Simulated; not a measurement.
# Moving the knobs of a GW run on HfSeS (2H monolayer (Janus))

Aim: change settings of a G0W0 run on HfSeS (2H monolayer (Janus)) and see what moves.

Method: G0W0 on PBE, plane waves, PAW.

Report form: the programs' logs are mostly left out.

In doubt: GW ran without a cut-off Coulomb interaction for the vacuum (step 4), so the values of those runs are not to be relied on.

## Step 1: Starting point

The cell holds 3 atoms: 1 Hf, 1 S and 1 Se. Its edges and angles: a = 3.612 Å, b = 3.612 Å, c = 29.700 Å, α = 90.0°, β = 90.0°, γ = 120.0°. Vacuum lies along c.

The structure was relaxed with PBE. The runs that relaxed it are not among those shown. Spin-orbit coupling is left out unless a step names it. The default PAW set here is soft_2. Its files were made with PBE. The Coulomb interaction is cut off across the vacuum.

## Step 2: The base run: 3×3×1 mesh, 207 empty bands, screening to 42 eV

Now the one-shot GW correction: screening in the RPA, then the self-energy of the levels asked for.

input.yaml

```yaml
crystal:
  lattice:
    - [3.6118095784, 0.0, 0.0]
    - [-1.8059047892, 3.1279188485, 0.0]
    - [0.0, 0.0, 29.7]
  atoms:
    - { symbol: Hf, position: [0.3333333333, 0.6666666667, 0.5039189621] }
    - { symbol: S, position: [0.6666666667, 0.3333333333, 0.5545646135] }
    - { symbol: Se, position: [0.6666666667, 0.3333333333, 0.4454353865] }
  periodic: [true, true, false]
kpoints:
  mp_grid: { grid: [3, 3, 1] }
hamiltonian:
  xc: pbe
scf:
  occupations: { method: fixed }
gw:
  n_empty_bands: 207
  ecut_chi: 42.0
  qp_bands: [v2, c2]
  qp_kpoints: band_edges
  screening: { model: contour_deformation }
```

The run is started by

```console
$ dft run input.yaml --threads 8 --pin off --max-ram 13824MiB --backend cpu --events-out ev --progress --plain --runs-dir out
```

Elapsed: 11 s, on 8 threads of Arm Neoverse V1, shared host; peak memory 1.5 GiB; 70 s of CPU time.

Numbers from this step:

```yaml
bands_summed: 231
plane_waves_in_the_screening_matrix: 181
q_points_in_the_mesh: 9
g0w0_gap_on_the_mesh: 1.698 eV
k_of_the_valence_top: 0, 0, 0
k_of_the_conduction_bottom: 0, 0.3333, 0
starting_gap_on_the_mesh: 1.096 eV
z_at_the_valence_top: 0.6906
z_at_the_conduction_bottom: 0.6980
least_direct_g0w0_gap_on_the_computed_points: 2.091 eV
```

The gap on the mesh goes from 1.10 eV to 1.70 eV, a correction of +0.60 eV. Between the two edge states, bare exchange in place of the xc potential would open the gap by 6.64 eV, and correlation takes back 6.04 eV.

## Step 3: Variant: taller cell

The cell differs from the one that the last finished run ended in (c 29.700 → 41.700 Å).

input.yaml

```yaml
crystal:
  lattice:
    - [3.6118095784, 0.0, 0.0]
    - [-1.8059047892, 3.1279188485, 0.0]
    - [0.0, 0.0, 41.7]
  atoms:
    - { symbol: Hf, position: [0.3333333333, 0.6666666667, 0.5027912032] }
    - { symbol: S, position: [0.6666666667, 0.3333333333, 0.5388625664] }
    - { symbol: Se, position: [0.6666666667, 0.3333333333, 0.4611374336] }
  periodic: [true, true, false]
kpoints:
  mp_grid: { grid: [3, 3, 1] }
hamiltonian:
  xc: pbe
scf:
  occupations: { method: fixed }
gw:
  n_empty_bands: 291
  ecut_chi: 42.0
  qp_bands: [v2, c2]
  qp_kpoints: band_edges
  screening: { model: contour_deformation }
```

It took 23 s on 8 threads; peak memory 2.7 GiB; 2.6 min of CPU time.

The G0W0 gap on the mesh is 1.699 eV.

Against the base:

```
        setting  base  variant
    empty bands   207      291
cell height (Å)  29.7     41.7
```

| quantity | variant | base |
| --- | --- | --- |
| starting gap on the mesh | 1.096 | 1.096 |
| G0W0 gap on the mesh | 1.699 | 1.698 |
| least direct G0W0 gap on the computed points | 2.094 | 2.091 |
| Z at the valence top | 0.691 | 0.691 |
| Z at the conduction bottom | 0.698 | 0.698 |

## Step 4: Variant: repeated sheets, Coulomb interaction not cut

The cell differs from the one that the last finished run ended in (c 41.700 → 15.200 Å).

input.yaml

```yaml
crystal:
  lattice:
    - [3.6118095784, 0.0, 0.0]
    - [-1.8059047892, 3.1279188485, 0.0]
    - [0.0, 0.0, 15.2]
  atoms:
    - { symbol: Hf, position: [0.3333333333, 0.6666666667, 0.5076574457] }
    - { symbol: S, position: [0.6666666667, 0.3333333333, 0.6066163829] }
    - { symbol: Se, position: [0.6666666667, 0.3333333333, 0.3933836171] }
  periodic: [true, true, true]
kpoints:
  mp_grid: { grid: [3, 3, 1] }
hamiltonian:
  xc: pbe
scf:
  occupations: { method: fixed }
gw:
  n_empty_bands: 106
  ecut_chi: 42.0
  qp_bands: [v2, c2]
  qp_kpoints: band_edges
  screening: { model: contour_deformation }
```

Wall time 3.2 s (8 threads); peak memory 0.66 GiB.

Against the base:

```
        setting               base  variant
    empty bands                207      106
cell height (Å)               29.7     15.2
Coulomb cut-off  across the vacuum     none
```

```
                                    quantity  variant   base
                    starting gap on the mesh    1.097  1.096
                        G0W0 gap on the mesh    1.695  1.698
least direct G0W0 gap on the computed points    2.138  2.091
                        Z at the valence top    0.696  0.691
                  Z at the conduction bottom    0.703  0.698
```

## Step 5: Summary of results

* base: 1.70 eV, 11 s
* taller cell: 1.70 eV, 23 s
* repeated sheets, Coulomb interaction not cut: 1.69 eV, 3.2 s

What this shows: Taller cell: the gap moves by +0.001 eV and the time by a factor of 2.1. The variant differs from the base in empty bands and cell height together, so the change can't be laid to one of them. Repeated sheets, Coulomb interaction not cut: the gap moves by −0.003 eV and the time by a factor of 0.29; such settings are too crude to quote. The variant differs from the base in empty bands, cell height and Coulomb cut-off together, so the change can't be laid to one of them. All runs here use a coarse mesh and modest cutoffs; they test settings and are not final values. Mesh or cutoff lie under what a gap needs, so these runs test behaviour and cost; their gaps are not to be quoted. The mesh in the plane is coarse for a sheet; gap and any exciton binding can still move on denser ones. The many-body steps are scalar-relativistic: spin-orbit coupling is not in them.

[Paths, hosts, dates, memory and timing lines, banners, echoed tables and standing remarks are left out of the program output.]

[Logs are printed without paths, hosts, clocks, repeated set-up lines and the standing remarks that a program may print on its own settings, such as how far it seeks lower states.]

[Runs of the session that timed out or met a known fault of the program may be left out.]

[Cells called generated may have been cut or substituted from an entry of the Crystallography Open Database or the Materials Project.]

[Hosts, paths, dates, database ids (printed as entryN), source tags and the programs' standing remarks are cut or masked in the printed files.]
